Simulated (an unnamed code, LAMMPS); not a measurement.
# A frame of glassy nearly rigid 91GeO2-6Al2O3-3Sc2O3 (mol %) from 2500 K, run at 400 K (102 atoms) in motion, part 2 of 3

How do the atoms of a frame of glassy nearly rigid 91GeO2-6Al2O3-3Sc2O3 (mol %) from 2500 K, run at 400 K (102 atoms) move, and what local order do they keep?

unnamed code; Kohn-Sham DFT, PBE, PAW (set soft_2), plane waves.

The cell: 29 Ge, 4 Al, 2 Sc and 67 O. The starting topology of bonds comes from the classical model. The cell was made at 2500 K but the dynamics is set to 400 K: the trajectory isn't one at 2500 K. Only the Γ point is sampled, in a cell whose shortest periodic width is 12 Å.

So far. Step 3 (Single point at the start): The r.m.s. force component of 2.7 eV/Å sets the starting point.

## Step 4: Dynamics started at 400 K

A Nosé–Hoover thermostat steers the temperature while disturbing the dynamics little. The time step is 1.0 fs.

The input, input.yaml:

```yaml
crystal:
  lattice:
    - [11.5695, 0.0, 0.0]
    - [0.0, 11.5695, 0.0]
    - [0.0, 0.0, 11.5695]
  atoms:
    [... the 102 atom lines of step 3 ...]
kpoints:
  mp_grid: { grid: [1, 1, 1] }
hamiltonian:
  xc: pbe
scf:
  occupations: { method: fermi_dirac, width: 0.215 }
output:
  forces: true
md:
  timestep: 1.0
  n_steps: 240
  ensemble: nvt_nose_hoover
  temperature: 400
  initial_velocities: maxwell_boltzmann
  seed: 2645
```

Run with:

```sh
> dft run input.yaml --threads 4 --pin off --max-ram 8192MiB --backend cpu --events-out ev --progress --plain --runs-dir out
```

Numbers of over 12 decimals in the logs are rounded to 6 here.

Output:

```text
Warning: md: disabling space-group detection — thermal motion breaks the input geometry's symmetry, so no spatial operation reduces the k-mesh or symmetrises the density; time reversal is kept, so that k and −k are solved as one point where they differ and the mesh holds both, and exact exchange and, on two spinor components, a DFT+U term hold to it where the run has them: [...]
[...]
Crystal: 102 atoms, lattice volume = 1548.616 Å³
Basis set: ecut = 420 eV, 30215 PW (Γ), exchange–correlation on 160×160×160 points (8 copies of the dense FFT grid, shifted against one another)
Bands: 545, of which v1, the nominal top of the filled ones, is band 421 counted from 1 (420 counted from 0)
Symmetry: 1 space group operations
k-points: 1
[...]
SCF iter   1: F=—  HF=-168966.840110 eV  |F-HF|=—  |Δ(HF+E_count)|=         —  Δρ=4.03e-3  dr2=2.70e-1  ethr=1.77e-3  ⟨swp⟩=5.0  Hψ=2180  notcnv=0  defer=20
[...]
SCF iter   9: F=-168966.818168 eV  HF=-168966.818168 eV  |F-HF|=4.04e-8  |Δ(HF+E_count)|=   6.07e-7  Δρ=2.83e-6  dr2=8.51e-8  ethr=1.19e-11  ⟨swp⟩=4.0  Hψ=1563  notcnv=0
SCF 1 converged in 9 iterations: F = -168966.818168 eV  dr2 = 8.51e-8
[...]
md step     0: t =     0.00 fs  T =   400.0 K  F+E_penalty+E_count = -168966.81816779 eV  E_kin = 5.222104 eV  conserved = -168961.59606383 eV  (9 SCF iters)
[...]
md step     1: t =     1.00 fs  T =   417.6 K  F+E_penalty+E_count = -168967.04959453 eV  E_kin = 5.452285 eV  conserved = -168961.59730331 eV  (8 SCF iters)
[...]
md step     2: t =     2.00 fs  T =   489.7 K  F+E_penalty+E_count = -168967.99814597 eV  E_kin = 6.392662 eV  conserved = -168961.60539615 eV  (8 SCF iters)
md step     3: t =     3.00 fs  T =   606.5 K  F+E_penalty+E_count = -168969.53634330 eV  E_kin = 7.917628 eV  conserved = -168961.61817686 eV  (8 SCF iters)
md step     4: t =     4.00 fs  T =   752.7 K  F+E_penalty+E_count = -168971.46119662 eV  E_kin = 9.826698 eV  conserved = -168961.63245385 eV  (9 SCF iters)
md step     5: t =     5.00 fs  T =   910.9 K  F+E_penalty+E_count = -168973.54268085 eV  E_kin = 11.891648 eV  conserved = -168961.64520442 eV  (6 SCF iters)
md step     6: t =     6.00 fs  T =  1064.9 K  F+E_penalty+E_count = -168975.57063296 eV  E_kin = 13.902572 eV  conserved = -168961.65443669 eV  (4 SCF iters)
md step     7: t =     7.00 fs  T =  1202.6 K  F+E_penalty+E_count = -168977.38715080 eV  E_kin = 15.700257 eV  conserved = -168961.65941222 eV  (4 SCF iters)
md step     8: t =     8.00 fs  T =  1316.7 K  F+E_penalty+E_count = -168978.90010226 eV  E_kin = 17.190229 eV  conserved = -168961.66042117 eV  (4 SCF iters)
md step     9: t =     9.00 fs  T =  1404.8 K  F+E_penalty+E_count = -168980.08021082 eV  E_kin = 18.340485 eV  conserved = -168961.65842516 eV  (4 SCF iters)
md step    10: t =    10.00 fs  T =  1468.2 K  F+E_penalty+E_count = -168980.94733400 eV  E_kin = 19.168360 eV  conserved = -168961.65466248 eV  (10 SCF iters)
md step    11: t =    11.00 fs  T =  1510.7 K  F+E_penalty+E_count = -168981.55197824 eV  E_kin = 19.722428 eV  conserved = -168961.65029412 eV  (4 SCF iters)
md step    12: t =    12.00 fs  T =  1536.9 K  F+E_penalty+E_count = -168981.95720507 eV  E_kin = 20.064557 eV  conserved = -168961.64619342 eV  (4 SCF iters)
md step    13: t =    13.00 fs  T =  1551.5 K  F+E_penalty+E_count = -168982.22459510 eV  E_kin = 20.255844 eV  conserved = -168961.64285008 eV  (4 SCF iters)
md step    14: t =    14.00 fs  T =  1558.6 K  F+E_penalty+E_count = -168982.40593364 eV  E_kin = 20.348141 eV  conserved = -168961.64040873 eV  (5 SCF iters)
md step    15: t =    15.00 fs  T =  1561.1 K  F+E_penalty+E_count = -168982.54022181 eV  E_kin = 20.380858 eV  conserved = -168961.63879279 eV  (6 SCF iters)
md step    16: t =    16.00 fs  T =  1561.2 K  F+E_penalty+E_count = -168982.65421493 eV  E_kin = 20.381312 eV  conserved = -168961.63784261 eV  (4 SCF iters)
md step    17: t =    17.00 fs  T =  1560.0 K  F+E_penalty+E_count = -168982.76440382 eV  E_kin = 20.366601 eV  conserved = -168961.63741501 eV  (4 SCF iters)
md step    18: t =    18.00 fs  T =  1558.4 K  F+E_penalty+E_count = -168982.87895863 eV  E_kin = 20.345522 eV  conserved = -168961.63742034 eV  (4 SCF iters)
md step    19: t =    19.00 fs  T =  1556.5 K  F+E_penalty+E_count = -168982.99902556 eV  E_kin = 20.319905 eV  conserved = -168961.63781746 eV  (4 SCF iters)
md step    20: t =    20.00 fs  T =  1553.8 K  F+E_penalty+E_count = -168983.11944049 eV  E_kin = 20.285414 eV  conserved = -168961.63857382 eV  (10 SCF iters)
md step    21: t =    21.00 fs  T =  1549.7 K  F+E_penalty+E_count = -168983.22934058 eV  E_kin = 20.232247 eV  conserved = -168961.63962281 eV  (5 SCF iters)
md step    22: t =    22.00 fs  T =  1543.2 K  F+E_penalty+E_count = -168983.31330582 eV  E_kin = 20.146366 eV  conserved = -168961.64083477 eV  (4 SCF iters)
md step    23: t =    23.00 fs  T =  1532.8 K  F+E_penalty+E_count = -168983.35351540 eV  E_kin = 20.011683 eV  conserved = -168961.64201010 eV  (4 SCF iters)
[...]
md step   233: t =   233.00 fs  T =   585.0 K  F+E_penalty+E_count = -168995.24642229 eV  E_kin = 7.637591 eV  conserved = -168961.66362580 eV  (4 SCF iters)
md step   234: t =   234.00 fs  T =   601.6 K  F+E_penalty+E_count = -168995.52262164 eV  E_kin = 7.854232 eV  conserved = -168961.66485636 eV  (3 SCF iters)
md step   235: t =   235.00 fs  T =   616.7 K  F+E_penalty+E_count = -168995.77973492 eV  E_kin = 8.050530 eV  conserved = -168961.66593527 eV  (4 SCF iters)
md step   236: t =   236.00 fs  T =   628.9 K  F+E_penalty+E_count = -168996.00102207 eV  E_kin = 8.209992 eV  conserved = -168961.66676305 eV  (3 SCF iters)
md step   237: t =   237.00 fs  T =   637.3 K  F+E_penalty+E_count = -168996.17377888 eV  E_kin = 8.320250 eV  conserved = -168961.66727156 eV  (4 SCF iters)
md step   238: t =   238.00 fs  T =   641.4 K  F+E_penalty+E_count = -168996.29040012 eV  E_kin = 8.374079 eV  conserved = -168961.66743222 eV  (3 SCF iters)
md step   239: t =   239.00 fs  T =   641.1 K  F+E_penalty+E_count = -168996.34881232 eV  E_kin = 8.369802 eV  conserved = -168961.66725696 eV  (4 SCF iters)
[...]
md step   240: t =   240.00 fs  T =   636.6 K  F+E_penalty+E_count = -168996.35230355 eV  E_kin = 8.311087 eV  conserved = -168961.66678743 eV  (9 SCF iters)
SCF converged after 9 iterations
Free energy (F): -168996.352304 eV
[...]
Internal energy: -168996.192944 eV  (E = F + TS)
E sigma→0 (E₀):  -168996.272624 eV
Entropy (-TS):   -0.159360 eV (-1.562 meV/atom)
Fermi energy:    4.568376 eV
[...]
--- Forces (eV/Å), atoms counted from 1 ---
  atom   1  Ge    -1.01486657    -0.02657351     0.07959182
  atom   2  Ge    -0.31657769     1.00395046     0.33650665
  atom   3  Ge    -0.16451382    -0.43964736    -0.80615608
  atom   4  Ge     0.10837229     1.28013495     1.85662833
  atom   5  Ge     1.02811732    -0.71500375     0.79587510
  atom   6  Ge    -1.01970918    -0.39337872    -1.16729778
  atom   7  Ge     2.15657630     1.91598214     0.22911320
  atom   8  Ge     1.40945356     0.61577687     0.30061911
  atom   9  Ge    -0.53407344    -0.92197396    -0.52685406
  atom  10  Ge    -0.85019393    -1.81229936     0.66541629
  atom  11  Ge     1.01016148     1.13085935    -3.15984130
  atom  12  Ge    -1.31556789     1.58225338     0.48709102
  atom  13  Ge    -1.54392171     0.40434171    -0.51544025
  atom  14  Ge     0.19566608    -0.71371965    -0.26150792
[...]
atom 101  O      0.85710124    -0.35672027     0.95509750
  atom 102  O     -0.45861870     0.48874580    -0.66779304
  max |Σ_I F_I| component: 1.38e-4 eV/Å
--- MD trajectory: 240 steps, t = 0.0 → 240.0 fs ---
  final state: T = 636.6 K   F+E_penalty+E_count = -168996.35230355 eV   E_kin = 8.311087 eV
  conserved energy: peak-to-peak 7.137e-2 eV (6.997e-4 eV/atom) over 240.0 fs
```

Run time: 32 min. Hardware: 4 threads of Intel Xeon 6975P-C (Granite Rapids), shared host; peak memory 2.9 GiB; 2.1 h of CPU time.

The program notes that it switched symmetry off.

The trajectory, sampled:

| time (fs) | T (K) | potential (meV/atom) | conserved (meV/atom) |
| --- | --- | --- | --- |
| 0.0 | 400 | 0.0 | 0.00 |
| 16.0 | 1561 | -155.3 | -0.41 |
| 32.0 | 1250 | -140.4 | -0.38 |
| 48.0 | 1357 | -171.7 | -0.42 |
| 64.0 | 1385 | -201.5 | -0.47 |
| 80.0 | 1296 | -215.3 | -0.59 |
| 96.0 | 1136 | -217.8 | -0.58 |
| 112.0 | 924 | -210.0 | -0.57 |
| 128.0 | 990 | -235.7 | -0.57 |
| 144.0 | 930 | -248.0 | -0.58 |
| 160.0 | 769 | -243.3 | -0.59 |
| 176.0 | 886 | -273.2 | -0.66 |
| 192.0 | 686 | -261.4 | -0.60 |
| 208.0 | 726 | -280.3 | -0.63 |
| 224.0 | 561 | -270.8 | -0.64 |
| 240.0 | 637 | -289.6 | -0.69 |

Mean square displacement from the first frame to the last: Ge 0.24 Å², Al 0.53 Å², Sc 0.38 Å², O 0.41 Å².

Mean square displacement against time lag:

| time lag (fs) | Al (Å²) | Ge (Å²) | O (Å²) | Sc (Å²) |
| --- | --- | --- | --- | --- |
| 1.0 | 9.1e-5 | 3.4e-5 | 1.6e-4 | 3.8e-5 |
| 5.0 | 0.00226 | 8.5e-4 | 0.00394 | 9.3e-4 |
| 10.0 | 0.00866 | 0.00333 | 0.0150 | 0.00359 |
| 15.0 | 0.0181 | 0.00720 | 0.0309 | 0.00771 |
| 20.0 | 0.0290 | 0.0121 | 0.0490 | 0.0129 |
| 25.0 | 0.0399 | 0.0177 | 0.0674 | 0.0190 |
| 30.0 | 0.0499 | 0.0237 | 0.0850 | 0.0255 |
| 35.0 | 0.0583 | 0.0299 | 0.102 | 0.0324 |
| 40.0 | 0.0652 | 0.0362 | 0.118 | 0.0393 |
| 45.0 | 0.0708 | 0.0424 | 0.135 | 0.0460 |
| 50.0 | 0.0757 | 0.0487 | 0.151 | 0.0522 |
| 55.0 | 0.0803 | 0.0549 | 0.168 | 0.0578 |
| 60.0 | 0.0853 | 0.0611 | 0.184 | 0.0627 |
| 65.0 | 0.0910 | 0.0673 | 0.198 | 0.0667 |
| 70.0 | 0.0979 | 0.0735 | 0.211 | 0.0701 |
| 75.0 | 0.107 | 0.0798 | 0.223 | 0.0728 |
| 80.0 | 0.117 | 0.0862 | 0.234 | 0.0749 |
| 85.0 | 0.129 | 0.0927 | 0.245 | 0.0764 |
| 90.0 | 0.141 | 0.0994 | 0.255 | 0.0776 |
| 95.0 | 0.154 | 0.106 | 0.264 | 0.0787 |
| 100.0 | 0.166 | 0.113 | 0.271 | 0.0800 |
| 105.0 | 0.178 | 0.119 | 0.277 | 0.0818 |
| 110.0 | 0.187 | 0.125 | 0.282 | 0.0844 |
| 115.0 | 0.194 | 0.131 | 0.286 | 0.0877 |
| 120.0 | 0.200 | 0.136 | 0.289 | 0.0918 |

Over the second half of 240 fs the temperature averages 788 K, falling from about 967 to 615 K (means over the first and last quarter of that half). The conserved energy stays within 0.70 meV/atom, peak to peak. From first frame to last Al has the largest mean square displacement, 0.53 Å² at the end; the farthest move is 1.43 Å. The mean temperature of 788 K lies well off the 400 K of the input, so the thermostat hasn't yet brought the run to equilibrium. The run spans 0.24 ps, too short for its means to be equilibrium values.

## Step 5: Structure statistics late in the run

The g(r) is a mean over the second half.

Density 3.62 g/cm³, 15.18 Å³ an atom.

Mean of 14 frames. Pair distribution functions g(r), in bins of 0.2 Å:

| r (Å) | total | O-O | O-Ge | O-Al | O-Sc | Ge-Ge | Ge-Al |
| --- | --- | --- | --- | --- | --- | --- | --- |
| 1.60 | 0.42 | 0.00 | 0.94 | 1.25 | 0.00 | 0.00 | 0.00 |
| 1.80 | 4.13 | 0.00 | 9.75 | 8.55 | 1.53 | 0.00 | 0.00 |
| 2.00 | 0.49 | 0.00 | 0.92 | 1.16 | 3.45 | 0.00 | 0.00 |
| 2.20 | 0.13 | 0.02 | 0.09 | 0.14 | 3.18 | 0.00 | 0.00 |
| 2.40 | 0.18 | 0.31 | 0.02 | 0.06 | 1.41 | 0.00 | 0.00 |
| 2.60 | 0.56 | 1.24 | 0.02 | 0.07 | 0.53 | 0.00 | 0.22 |
| 2.80 | 1.28 | 2.77 | 0.11 | 0.06 | 0.98 | 0.05 | 0.73 |
| 3.00 | 1.37 | 2.71 | 0.15 | 0.29 | 0.19 | 1.16 | 0.73 |
| 3.20 | 1.08 | 1.28 | 0.42 | 0.82 | 0.06 | 3.09 | 2.21 |
| 3.40 | 0.96 | 0.71 | 0.71 | 0.55 | 0.42 | 2.65 | 3.96 |
| 3.60 | 0.72 | 0.51 | 0.97 | 0.79 | 0.94 | 0.27 | 0.68 |
| 3.80 | 0.80 | 0.54 | 1.23 | 1.08 | 1.05 | 0.12 | 0.18 |
| 4.00 | 0.94 | 0.61 | 1.40 | 1.69 | 0.59 | 0.36 | 0.78 |
| 4.20 | 1.11 | 0.76 | 1.50 | 1.71 | 1.17 | 0.97 | 1.01 |
| 4.40 | 1.23 | 0.77 | 1.78 | 1.27 | 1.60 | 0.98 | 1.37 |
| 4.60 | 1.10 | 0.85 | 1.30 | 1.55 | 2.20 | 0.95 | 1.01 |
| 4.80 | 0.99 | 0.99 | 0.90 | 1.19 | 1.73 | 1.09 | 1.02 |
| 5.00 | 1.03 | 1.23 | 0.84 | 0.63 | 0.94 | 1.18 | 0.76 |
| 5.20 | 1.02 | 1.35 | 0.66 | 0.68 | 0.86 | 1.15 | 1.31 |
| 5.40 | 1.06 | 1.35 | 0.70 | 0.86 | 0.75 | 1.29 | 0.92 |
| 5.60 | 1.04 | 1.31 | 0.78 | 0.67 | 0.65 | 1.17 | 1.19 |

(Continued in part 3 of 3.)

[Logs are printed without paths, hosts, clocks, repeated set-up lines and the standing remarks that a program may print on its own settings, such as how far it seeks lower states.]

[Hosts, paths, dates, database ids (printed as entryN), source tags and the programs' standing remarks are cut or masked in the printed files.]
